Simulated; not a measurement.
## ZnH2 (model cell, started as CdI2 type): a soft mode frozen in

Which phase does ZnH2 (model cell, started as CdI2 type) fall into along its unstable mode, and how much energy does it gain?

Main program and level: unnamed code; DFT PBEsol, scalar-relativistic, plane waves, PAW.

The structure was built from a prototype and need not be the compound's stable phase.

## Step 1: The starting structure

The structure is trigonal, space group P-3m1 (No. 164). The conventional cell has a = 2.737 Å, b = 2.737 Å, c = 4.312 Å, α = 90.00°, β = 90.00°, γ = 120.00°. Nearest to Zn lie 6 H at 1.86 Å. Nearest to H lie 3 Zn at 1.86 Å. Farther neighbours are not listed.

Structure file:

```cif
data_structure
_symmetry_space_group_name_H-M 'P 1'
_symmetry_Int_Tables_number 1
_cell_length_a 2.7371
_cell_length_b 2.7371
_cell_length_c 4.3124
_cell_angle_alpha 90.000
_cell_angle_beta 90.000
_cell_angle_gamma 120.000
_cell_volume 27.98
loop_
_atom_site_label
_atom_site_type_symbol
_atom_site_fract_x
_atom_site_fract_y
_atom_site_fract_z
_atom_site_occupancy
Zn1 Zn 0.00000 0.00000 0.00000 1
H2 H 0.33333 0.66667 0.22818 1
H3 H 0.66667 0.33333 0.77182 1
```

## Step 2: Response at finite wavevector

The cell comes from relaxations at this level that are not shown. Stability and thermal properties need the whole zone. Linear response on a 3×3×2 q mesh gives force constants as far as a supercell of that size would, and the tensors from the zone-centre run are typed in so that the long-range dipole term is interpolated apart.

Contents of input.yaml:

```yaml
crystal:
  lattice:
    - [2.7370947116, 0.0, 0.0]
    - [-1.3685473558, 2.3703935528, 0.0]
    - [0.0, 0.0, 4.3124488897]
  atoms:
    - { symbol: Zn, position: [0.0, 0.0, 0.0] }
    - { symbol: H, position: [0.3333333333, 0.6666666667, 0.2281829056] }
    - { symbol: H, position: [0.6666666667, 0.3333333333, 0.7718170944] }
kpoints:
  mp_grid: { grid: [12, 12, 6] }
hamiltonian:
  xc: pbesol
scf:
  occupations: { method: fixed }
output:
  eigenvalues: true
phonons:
  method: dfpt
  qmesh: [3, 3, 2]
  temperatures: { t_max: 1000, t_step: 50 }
  qpath:
    path:
      - [[0.0, 0.0, 0.0], [0.5, 0.0, 0.0], [0.33333333, 0.33333333, 0.0], [0.0, 0.0, 0.0], [0.0, 0.0, 0.5], [0.5, 0.0, 0.5], [0.33333333, 0.33333333, 0.5], [0.0, 0.0, 0.5]]
      - [[0.5, 0.0, 0.5], [0.5, 0.0, 0.0]]
      - [[0.33333333, 0.33333333, 0.5], [0.33333333, 0.33333333, 0.0]]
    npoints: 10
  non_analytic_term:
    high_frequency_dielectric_tensor: [[9.0778, 0.0, 0.0], [0.0, 9.0778, 0.0], [0.0, 0.0, 3.833]]
    born_effective_charges:
      - { species: Zn, tensor: [[2.4783, 0.0, 0.0], [0.0, 2.4783, 0.0], [0.0, 0.0, 0.7155]] }
      - { species: H, tensor: [[-1.2391, 0.0, 0.0], [0.0, -1.2391, 0.0], [0.0, 0.0, -0.3577]] }
      - { species: H, tensor: [[-1.2391, 0.0, 0.0], [0.0, -1.2391, 0.0], [0.0, 0.0, -0.3577]] }
    source: "zone-centre run at this cell"
```

Run with:

```
$ dft run input.yaml --threads 4 --pin off --max-ram 7168MiB --backend cpu --events-out ev --progress --plain --runs-dir out
```

Numbers of over 12 decimals in the logs are rounded to 6 here.

The log of the run:

```text
Warning: phonons: the dynamical matrix that this run interpolates holds no multipole term above the dipole-dipole one, and a site of this crystal is no centre of inversion, so its interpolated transverse optical and acoustic branches and sound speeds can stay off near Gamma, and the density of states and the thermodynamics with them. What a run solves at a wave vector of phonons.qpoints, Gamma apart, where the deck admits one, is free of this, and under fd what a larger phonons.supercell samples
Engine: dft, aarch64-unknown-linux-gnu
Pseudopotentials: kind: paw
Pseudopotential: Zn, paw, valence charge 12, recommended cutoff 420 eV (normal), Zn.paw
Pseudopotential: H, paw, valence charge 1, recommended cutoff 420 eV (normal), H.paw
Functional definition: PBEsol
  exchange = pbesol_x
  correlation = pbesol_c
Crystal: 3 atoms, lattice volume = 27.979 Å³
Basis set: ecut = 420 eV, 537 PW (Γ), exchange–correlation on 40×40×60 points (8 copies of the dense FFT grid, shifted against one another)
Bands: 11, of which v1, the nominal top of the filled ones, is band 7 counted from 1 (6 counted from 0)
Symmetry: 12 space group operations
k-points: 100 of 864
Non-local potential: Zn, projectors of the file, l = 0: 2, l = 1: 2, l = 2: 3, l = 3: 1
Non-local potential: H, projectors of the file, l = 0: 2, l = 1: 1
PAW form: soft (Blöchl's): semilocal exchange-correlation on the pseudo side does not see the compensation charge
PAW frozen core: Zn, regenerated for the run's functional, and the local potential with it (the file was generated under x = pbe(κ = 0.804, μ = 0.219515), c = pbe(β = 0.066725))
PAW one-centre angular grid: Zn, 590 points (default); XC on 64 Gauss nodes
PAW one-centre angular grid: H, 110 points (default); XC on 64 Gauss nodes
Initial density: superposition of atomic densities (neutral atoms: chi_scale 0, normalization atom), corrected by the library's trained network
Initial wavefunctions: pseudopotential atomic-orbital guess
Functional: x = pbesol(κ = 0.804, μ = 0.123457), c = pbesol(β = 0.046)
SCF iter   1: F=—  HF=-3311.408250 eV  |F-HF|=—  |Δ(HF+E_count)|=         —  Δρ=9.77e-3  dr2=1.35e-2  ethr=1.77e-3  ⟨swp⟩=4.8  Hψ=5647  notcnv=0  defer=190
preconditioner: auto → none  [insulator: Δε(μ)=1.730 eV  Ē_g=13.840 eV  n_scr=2 (ndim 8)  ℏωp=26.3 eV  f_vac=0.016  ε∞_Penn≈4.6]
SCF iter   2: F=—  HF=-3311.404701 eV  |F-HF|=—  |Δ(HF+E_count)|=   3.55e-3  Δρ=2.71e-3  dr2=1.42e-3  ethr=9.62e-5  ⟨swp⟩=2.2  Hψ=2690  notcnv=0  defer=190
SCF iter   3: F=—  HF=-3311.404253 eV  |F-HF|=—  |Δ(HF+E_count)|=   4.47e-4  Δρ=2.30e-3  dr2=7.82e-4  ethr=1.02e-5  ⟨swp⟩=2.2  Hψ=2018  notcnv=0  defer=196
SCF iter   4: F=—  HF=-3311.404009 eV  |F-HF|=—  |Δ(HF+E_count)|=   2.44e-4  Δρ=2.04e-4  dr2=5.91e-6  ethr=5.59e-6  ⟨swp⟩=2.0  Hψ=1958  notcnv=0  defer=195
SCF iter   5: F=—  HF=-3311.404011 eV  |F-HF|=—  |Δ(HF+E_count)|=   1.91e-6  Δρ=3.94e-5  dr2=2.52e-7  ethr=4.22e-8  ⟨swp⟩=2.0  Hψ=1800  notcnv=0  defer=1
SCF iter   6: F=—  HF=-3311.404011 eV  |F-HF|=—  |Δ(HF+E_count)|=   9.85e-8  Δρ=4.23e-6  dr2=4.33e-9  ethr=1.80e-9  ⟨swp⟩=2.5  Hψ=1800  notcnv=0
SCF iter   7: F=—  HF=-3311.404011 eV  |F-HF|=—  |Δ(HF+E_count)|=   3.51e-9  Δρ=6.78e-7  dr2=1.09e-10  ethr=3.09e-11  ⟨swp⟩=2.0  Hψ=1799  notcnv=0
SCF iter   8: F=-3311.404011 eV  HF=-3311.404011 eV  |F-HF|=0.00e0  |Δ(HF+E_count)|=  2.55e-11  Δρ=3.41e-8  dr2=2.53e-13  ethr=1.00e-12  ⟨swp⟩=6.8  Hψ=5994  notcnv=0
SCF 1 converged in 8 iterations: F = -3311.404011 eV  dr2 = 2.53e-13
  greatest PAW one-centre occupation: 0.986 electrons in one spin orbital (limit 2), on the Zn atom at site 0 (counted from 0), in its partial waves of l = 2
NSCF: frozen V_eff on 100 k-points
NSCF: frozen V_eff on 242 k-points
DFPT response loops at q = (0, 0, 0) (fractional): preconditioner auto → none (the input reference at scf.mixing.eps_inf says where Resta's filter doesn't serve); β = 0.50; Broyden in place of MSR1
NSCF: frozen V_eff on 484 k-points
DFPT response loops at q = (0, 0, -0.5) (fractional): preconditioner auto → Resta (q_TF=auto, 2.431 Å⁻¹)  ε∞=5.8 (no band partly filled); β = 1.00, the filter's whole step (`scf.mixing.beta` (0.50) is not read by the response loops at its default; to damp them type it under 1.00, their step now; it binds the ground state too); Broyden in place of MSR1
NSCF: frozen V_eff on 936 k-points
DFPT response loops at q = (0, 0.333333, 0) (fractional): preconditioner auto → none (the input reference at scf.mixing.eps_inf says where Resta's filter doesn't serve); β = 0.50; Broyden in place of MSR1
NSCF: frozen V_eff on 936 k-points
DFPT response loops at q = (0, 0.333333, -0.5) (fractional): preconditioner auto → Resta (q_TF=auto, 2.431 Å⁻¹)  ε∞=5.8 (no band partly filled); β = 1.00, the filter's whole step (`scf.mixing.beta` (0.50) is not read by the response loops at its default; to damp them type it under 1.00, their step now; it binds the ground state too); Broyden in place of MSR1
NSCF: frozen V_eff on 888 k-points
DFPT response loops at q = (0.333333, 0.333333, 0) (fractional): preconditioner auto → none (the input reference at scf.mixing.eps_inf says where Resta's filter doesn't serve); β = 0.50; Broyden in place of MSR1
NSCF: frozen V_eff on 888 k-points
DFPT response loops at q = (0.333333, 0.333333, -0.5) (fractional): mixed as the last ones told, above
WARN: phonons: 21 modes above zero would be rigid motions if what is in doubt were free, and are counted in the zero-point energy, free energy, entropy and heat capacity. With what each adds to F at 1000 K, by the weight of its row in the mesh: 5.87 cm⁻¹ (-0.000 eV; rigid weight 1.000, of which rotation 0.000), 5.87 cm⁻¹ (-0.000 eV; rigid weight 1.000, of which rotation 0.000), 9.95 cm⁻¹ (-0.000 eV; rigid weight 1.000, of which rotation 0.000), 11.32 cm⁻¹ (-0.000 eV; rigid weight 1.000, of which rotation 0.000), 11.32 cm⁻¹ (-0.000 eV; rigid weight 1.000, of which rotation 0.000), 16.03 cm⁻¹ (-0.000 eV; [rest of the remark cut]
SCF converged after 8 iterations
Free energy (F): -3311.404011 eV
Harris-Foulkes:  -3311.404011 eV  (|F-HF|=0.00e0)
Internal energy: -3311.404011 eV  (E = F + TS)
E sigma→0 (E₀):  -3311.404011 eV
Fermi energy:    4.302212 eV
--- Per-component energies (eV) ---
  E_band       = -21.034494
  E_kinetic    = 157.266085
  E_local      = -2102.178340  (includes V_loc(G=0)·N_el)
  E_nonlocal   = 617.686869
  E_hartree    = 888.961971
  E_xc         = -153.120502
  E_vxc        = -75.274824  (∫ρ·V_xc dr)
  E_paw        = -1791.342803  (= ΣΔE_a)
  E_vpaw       = -396.455600  (= ΣTr[D̂ρ^β])
  E_aug_tail   = -0.002630  (compensation charges beyond the density's cutoff)
  E_ewald      = -929.472017
  E_core_change = 0.797355  (= ΣΔE_core)
  E_smearing   = -0.000000  (= −TS)
  E_closure    = 0.000000  (closes the sum)
  Σ components = -3311.404011   (vs F -3311.404011, Δ=0.00e0)
--- Band table (eV; the first three rows and the last of 100) ---
  k-point 0: bands = [... 3 lower, -2.3100, -1.8555, -1.8555, 0.9784, 8.2918, 18.0669, 19.3689, 21.9201]
  k-point 1: bands = [... 3 lower, -2.3054, -1.8561, -1.8561, 0.4576, 9.2473, 17.9686, 19.1346, 22.0175]
  k-point 2: bands = [... 3 lower, -2.1941, -1.8574, -1.8574, -0.4871, 11.5037, 16.8106, 19.0795, 22.2312]
  k-point 99: bands = [... 3 lower, -2.2486, -1.8965, 2.9803, 2.9803, 6.8053, 9.8311, 9.8311, 10.0693]
--- Phonons (Γ-DFPT): 4 representative perturbations + reference (Σ response iterations 15) ---
  ASR residual: 6.341e-6 → 0.000e0 eV/Å²; symmetrization residual: 1.474e-7 eV/Å²
  ASR residual per site (eV/Å²): 6.34e-6 9.61e-7 9.61e-7
  Γ frequencies (cm⁻¹): 0.00 0.00 0.00 417.03 417.03 932.82 989.34 989.34 1139.00
--- Phonons (arbitrary-q DFPT): 6 irreducible q on the 3×3×2 mesh ---
  q = [0.0000, 0.0000, 0.0000] (star 1, of the zone-centre solve; hermiticity 4.71e-8, symmetrization 7.98e-13): -0.00 -0.00 0.00 417.03 417.03 932.82 989.34 989.34 1139.00
  q = [0.0000, 0.0000, -0.5000] (star 1, 4 solved perturbations in 684 linear systems a pass and spin channel, the states on 242 of 864 k-point pairs; hermiticity 2.71e-8, symmetrization 3.71e-13): 24.65 24.65 44.49 455.17 455.17 986.47 986.47 1006.40 1137.06
  q = [0.0000, 0.3333, 0.0000] (star 6, 6 solved perturbations on 468 of 864 k-point pairs; hermiticity 3.24e-8, symmetrization 5.31e-13): 52.67 64.32 193.09 535.94 799.84 964.83 978.04 1071.78 1115.24
  q = [0.0000, 0.3333, -0.5000] (star 6, 6 solved perturbations on 468 of 864 k-point pairs; hermiticity 4.50e-8, symmetrization 3.33e-13): 62.32 63.42 189.58 544.35 789.49 958.13 968.13 1077.53 1119.50
  q = [0.3333, 0.3333, 0.0000] (star 2, 4 solved perturbations in 1212 linear systems a pass and spin channel, the states on 444 of 864 k-point pairs; hermiticity 2.65e-7, symmetrization 1.29e-7): -28.13 163.46 163.46 721.68 721.68 940.33 1072.04 1072.04 1122.59
  q = [0.3333, 0.3333, -0.5000] (star 2, 4 solved perturbations in 1212 linear systems a pass and spin channel, the states on 444 of 864 k-point pairs; hermiticity 2.59e-7, symmetrization 1.25e-7): -21.20 163.41 163.41 689.30 689.30 934.08 1084.41 1084.41 1117.60
  sum rule: each row above includes the acoustic sum rule's correction from the zone centre's row sums; it moved no ω² by more than (0.51 cm⁻¹)²
  mesh force constants: q→R imaginary residual 0.00e0; ASR residual 6.341e-6 → 0.000e0 eV/Å²; symmetrization residual 1.776e-15 eV/Å²
  interpolated dispersion: 94 rows × 9 modes
  density of states and harmonic sums: on the 27×27×14 q-mesh, interpolated from the force constants of a 3×3×2 supercell (with the dipole–dipole term of supplied tensors)
  largest difference from the sums on the solved wave vectors: F 8.42e-2 eV, S 1.12e-4 and C_V 2.61e-5 eV/K
  zero-point energy: 0.358255 eV/cell   skipped modes (ω ≤ 0): 78, of them read as no rigid motion or as one in doubt: 75 (7.858e-2 modes/cell left out, lowest -28.13 cm⁻¹)   rigid motions above zero, counted: 21   left out of the sums: 8.76e-3 of the cell's modes: C_V's classical limit lies that fraction below 3 k_B per atom; for a crystal, a wire or a layer, F and S can be off by more, and a phonons.interpolated_qmesh denser along its periods is the remedy for the sampling
```

The job ended after 2.3 min (4 threads of Arm Neoverse N1, shared host; peak memory 0.66 GiB; 6.4 min of CPU time).

Reading the cycles: dr2 is the Hartree energy of the density residual (eV), the measure of convergence; HF is the Harris–Foulkes estimate of the energy, which meets the free energy F at convergence.

Numbers from this step:

- gap on the k-mesh: 1.795 eV
- volume per atom: 9.326 Å³
- sum-rule residual before enforcement: 6.34e-6 eV/Å²
- lowest frequency on the path: -28.13 cm⁻¹
- point group: -3m
- highest frequency on the path or at a solved wavevector: 1139 cm⁻¹
- highest optical mode at the zone centre (no LO-TO term): 1139 cm⁻¹
- lowest optical zone-centre mode: 417.0 cm⁻¹
- lowest mode on the q mesh (acoustic modes at Γ apart): -28.13 cm⁻¹

Frequencies (cm⁻¹) solved at each irreducible wavevector; negative means imaginary. Frequencies by wavevector, by row:

| q in reciprocal lattice units | star | mode 1 | mode 2 | mode 3 | mode 4 | mode 5 | mode 6 | mode 7 | mode 8 | mode 9 |
| --- | --- | --- | --- | --- | --- | --- | --- | --- | --- | --- |
| 0 0 0 | 1 | 0 | 0 | 0 | 417 | 417 | 932.8 | 989.3 | 989.3 | 1139 |
| 0 0 -0.5 | 1 | 24.6 | 24.6 | 44.5 | 455.2 | 455.2 | 986.5 | 986.5 | 1006 | 1137 |
| 0 0.3333 0 | 6 | 52.7 | 64.3 | 193.1 | 535.9 | 799.8 | 964.8 | 978 | 1072 | 1115 |
| 0 0.3333 -0.5 | 6 | 62.3 | 63.4 | 189.6 | 544.4 | 789.5 | 958.1 | 968.1 | 1078 | 1120 |
| 0.3333 0.3333 0 | 2 | -28.1 | 163.5 | 163.5 | 721.7 | 721.7 | 940.3 | 1072 | 1072 | 1123 |
| 0.3333 0.3333 -0.5 | 2 | -21.2 | 163.4 | 163.4 | 689.3 | 689.3 | 934.1 | 1084 | 1084 | 1118 |

Interpolated from a 3×3×2 q mesh, rough between the solved points, with the LO-TO term (at Γ the limit along the path; where Γ stands inside the path, tables give the limit on arrival). Phonon branches along the path, in cm⁻¹:

| point | branch 1 | branch 2 | branch 3 | branch 4 | branch 5 | branch 6 | branch 7 | branch 8 | branch 9 |
| --- | --- | --- | --- | --- | --- | --- | --- | --- | --- |
| Γ | 0 | 0 | 0 | 417 | 884 | 933 | 989 | 989 | 1139 |
| halfway | 45 | 56 | 168 | 515 | 806 | 958 | 963 | 1066 | 1118 |
| M | 32 | 85 | 210 | 551 | 844 | 922 | 1006 | 1075 | 1123 |
| halfway | 11 | 118 | 196 | 637 | 822 | 880 | 1043 | 1104 | 1108 |
| K | -28 | 164 | 164 | 722 | 722 | 940 | 1072 | 1072 | 1123 |
| halfway | 31 | 90 | 173 | 631 | 791 | 820 | 1061 | 1064 | 1111 |
| Γ | 0 | 0 | 0 | 417 | 884 | 933 | 989 | 989 | 1139 |
| halfway | 18 | 18 | 32 | 436 | 436 | 988 | 988 | 1001 | 1138 |
| A | 25 | 25 | 44 | 455 | 455 | 986 | 986 | 1006 | 1137 |
| halfway | 43 | 68 | 166 | 532 | 799 | 921 | 955 | 1089 | 1120 |
| L | 44 | 87 | 206 | 551 | 815 | 936 | 994 | 1078 | 1124 |
| halfway | 28 | 120 | 193 | 616 | 807 | 866 | 1054 | 1100 | 1113 |
| H | -21 | 163 | 163 | 689 | 689 | 934 | 1084 | 1084 | 1118 |
| halfway | 40 | 91 | 171 | 643 | 766 | 819 | 1040 | 1085 | 1114 |
| A | 25 | 25 | 44 | 455 | 455 | 986 | 986 | 1006 | 1137 |
| jump to L | 44 | 87 | 206 | 551 | 815 | 936 | 994 | 1078 | 1124 |
| halfway | 38 | 86 | 208 | 551 | 829 | 929 | 1000 | 1076 | 1123 |
| M | 32 | 85 | 210 | 551 | 844 | 922 | 1006 | 1075 | 1123 |
| jump to H | -21 | 163 | 163 | 689 | 689 | 934 | 1084 | 1084 | 1118 |
| halfway | -25 | 163 | 163 | 706 | 706 | 937 | 1078 | 1078 | 1120 |
| K | -28 | 164 | 164 | 722 | 722 | 940 | 1072 | 1072 | 1123 |

The phonon branches as a text plot (rows in cm⁻¹):

```
   1115 |********************************************************
   1066 |  ******* *********       ** **************  ** ********
   1017 |**    ****       **** ****       **       **   *****
    969 |*******             *************           ****
    920 |****   **  ***      **     * *   **  ***     ** ********
    872 |**       **   *   ****      *      **   *   *
    823 |  *******      ***           *   ***     ***    ****
    774 |          **    *             ***   *     ***
    726 |            ****            *        * ***            **
    677 |          **    *                    ****    *      **
    628 |         *                 *        *     *
    580 |                 *                **       *
    531 |    *****                 *  *****          * * ****
    483 |  **              *       ***                **
    434 |**                 *******                     *
    385 |
    337 |
    288 |
    239 |
    191 |    ******** ****             ******** ****     ****
    142 |   *      ****** **          *      *****  **       ****
     93 | **   ****      ** *       **   ****     *** *  ****
     45 |*********      ******  *************    ************
     -4 |**       ******    *****            ****            ****
         Γ      M    K        Γ   A       L    H       A|L M|H  K
```

Symmetry leaves 6 wavevectors to solve. The lowest mode among them, the acoustic zeros apart, lies at q = (0.333, 0.333, 0) and is imaginary, 28.1i cm⁻¹, so the energy falls along it.

## Step 3: The mode frozen in, largest atomic shift 0 Å

The mode followed lies at q = (0.333, 0.333, 0) with frequency 28.1i cm⁻¹, the softest among the wavevectors solved. At small amplitude the distorted cell has space group no. 147 by a symmetry search on the positions. The undistorted cell that holds it gives the zero of energy on the same k mesh.

System of this step: ZnH2 (model cell, started as CdI2 type). It takes space group P-3m1 (No. 164, trigonal). Conventional cell: a = 2.737 Å, b = 2.737 Å, c = 4.312 Å, α = 90.00°, β = 90.00°, γ = 120.00°. Zn has 6 H at 1.86 Å nearest. H has 3 Zn at 1.86 Å nearest. Farther neighbours are not listed.

Contents of input.yaml:

```yaml
crystal:
  lattice:
    - [0.0, 0.0, 4.3124488897]
    - [4.1056420674, 2.3703935527, 0.0]
    - [0.0, 4.7407871056, 0.0]
  atoms:
    - { symbol: Zn, position: [0.0, 0.0, 0.0] }
    - { symbol: Zn, position: [0.0, 0.3333333333, 0.3333333333] }
    - { symbol: Zn, position: [0.0, 0.6666666667, 0.6666666667] }
    - { symbol: H, position: [0.2281829056, 0.0, 0.3333333333] }
    - { symbol: H, position: [0.2281829056, 0.3333333333, 0.6666666667] }
    - { symbol: H, position: [0.2281829056, 0.6666666667, 1.0] }
    - { symbol: H, position: [0.7718170944, 0.3333333333, 1.0] }
    - { symbol: H, position: [0.7718170944, 0.6666666667, 0.3333333333] }
    - { symbol: H, position: [0.7718170944, 0.0, 0.6666666667] }
kpoints:
  mp_grid: { grid: [6, 6, 6] }
hamiltonian:
  xc: pbesol
scf:
  occupations: { method: gaussian, width: 0.02 }
output:
  forces: true
  stress: true
  eigenvalues: true
```

The log of the run:

```text
[...]
Crystal: 9 atoms, lattice volume = 83.937 Å³
Basis set: ecut = 420 eV, 1629 PW (Γ), exchange–correlation on 60×64×64 points (8 copies of the dense FFT grid, shifted against one another)
Bands: 30, of which v1, the nominal top of the filled ones, is band 21 counted from 1 (20 counted from 0)
Symmetry: 36 space group operations
[...]
k-points: 34 of 216
[...]
k-point 0: bands = [... 17 lower, 2.6993, 2.6993, 2.6993, 2.6993, 6.0972, 6.0972, 8.2919, 11.8339, ... 4 higher]
  k-point 1: bands = [... 17 lower, 1.3546, 1.3670, 3.2335, 3.9484, 6.9696, 7.1136, 8.4918, 10.3146, ... 4 higher]
  k-point 2: bands = [... 17 lower, 0.2526, 2.2802, 3.0538, 4.2995, 8.3251, 8.8891, 9.0982, 9.9700, ... 4 higher]
  k-point 33: bands = [... 17 lower, -1.6491, 2.4023, 2.4023, 2.4023, 8.5815, 8.5815, 8.5815, 11.0681, ... 4 higher]
[key lines of the parts left out:]
SCF converged after 7 iterations
Free energy (F): -9934.210693 eV
Fermi energy:    5.198457 eV
P = ⅓ Tr σ = -0.0000 GPa (-0.000 kbar)
```

It took 2.9 s on 4 threads; peak memory 0.39 GiB; 9.5 s of CPU time.

Numbers from this step:

```yaml
pressure: -2.48e-5 GPa
gap_on_the_k_mesh: 1.798 eV
energy_from_the_undistorted_cell: 0 meV/atom
```

At this level the gap is 1.80 eV on the k-mesh of the self-consistent run, which can miss the band edges.

(Continued in part 2 of 2.)

[Logs are printed without paths, hosts, clocks, repeated set-up lines and the standing remarks that a program may print on its own settings, such as how far it seeks lower states.]

[Hosts, paths, dates, database ids (printed as entryN), source tags and the programs' standing remarks are cut or masked in the printed files.]
